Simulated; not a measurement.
```
Simulated STM of Au(511)
1.0
     2.88500    0.00000    0.00000
    -1.44250    7.49544    0.00000
     0.00000    0.00000   24.85196
Au
11
Direct
  0.55556 0.11111 0.34203
  0.74074 0.48148 0.37362
  0.92593 0.85185 0.40522
  0.11086 0.22223 0.43849
  0.29737 0.59609 0.46948
  0.48294 0.96770 0.50408
  0.66507 0.33118 0.53523
  0.85158 0.70589 0.56455
  0.04167 0.08752 0.60578
  0.22360 0.44835 0.63140
  0.40421 0.81293 0.65851
# method: plane-wave DFT, PBE-D3(BJ), built-in PAW; Tersoff-Hamann images (and 2 further levels or steps)
# program: unnamed code
# settings of one run: cutoff 420 eV, 22×8×1 k-mesh, Fermi-Dirac occupations, smearing width 0.05 eV, surface Au(511), biases (-0.3, -1, -2, 0.3, 1, 2) V, heights (3, 5) Å
# cost: 4 runs, 11 min in all on 4 threads of Arm Neoverse V2, shared host (the runs of this entry)
# notes: The program’s warnings: xc potential rough in thin density. The in-plane cell was held at the value typed in, not relaxed. Spin-orbit coupling is left out, which matters for the bands of elements this heavy.
# work function: 5.07 eV
# filled states, sample bias -0.3 V, setpoint the mean density at 3 Å: corrugation 0.80 Å, highest over Au
# filled states, sample bias -0.3 V, setpoint the mean density at 5 Å: corrugation 0.53 Å, highest over Au
# filled states, sample bias -1 V, setpoint the mean density at 3 Å: corrugation 0.90 Å, highest over Au
# filled states, sample bias -1 V, setpoint the mean density at 5 Å: corrugation 0.54 Å, highest over Au
# filled states, sample bias -2 V, setpoint the mean density at 3 Å: corrugation 0.95 Å, highest over Au
# filled states, sample bias -2 V, setpoint the mean density at 5 Å: corrugation 0.58 Å, highest over Au
# empty states, sample bias +0.3 V, setpoint the mean density at 3 Å: corrugation 0.82 Å, highest over Au
# empty states, sample bias +0.3 V, setpoint the mean density at 5 Å: corrugation 0.51 Å, highest over Au
# empty states, sample bias +1 V, setpoint the mean density at 3 Å: corrugation 0.99 Å, highest over Au
# empty states, sample bias +1 V, setpoint the mean density at 5 Å: corrugation 0.71 Å, highest over Au
# empty states, sample bias +2 V, setpoint the mean density at 3 Å: corrugation 1.1 Å, highest over Au
# empty states, sample bias +2 V, setpoint the mean density at 5 Å: corrugation 0.62 Å, highest over Au
```

[Logs are printed without paths, hosts, clocks, repeated set-up lines and the standing remarks that a program may print on its own settings, such as how far it seeks lower states.]

[Hosts, paths, dates, database ids (printed as entryN), source tags and the programs' standing remarks are cut or masked in the printed files.]
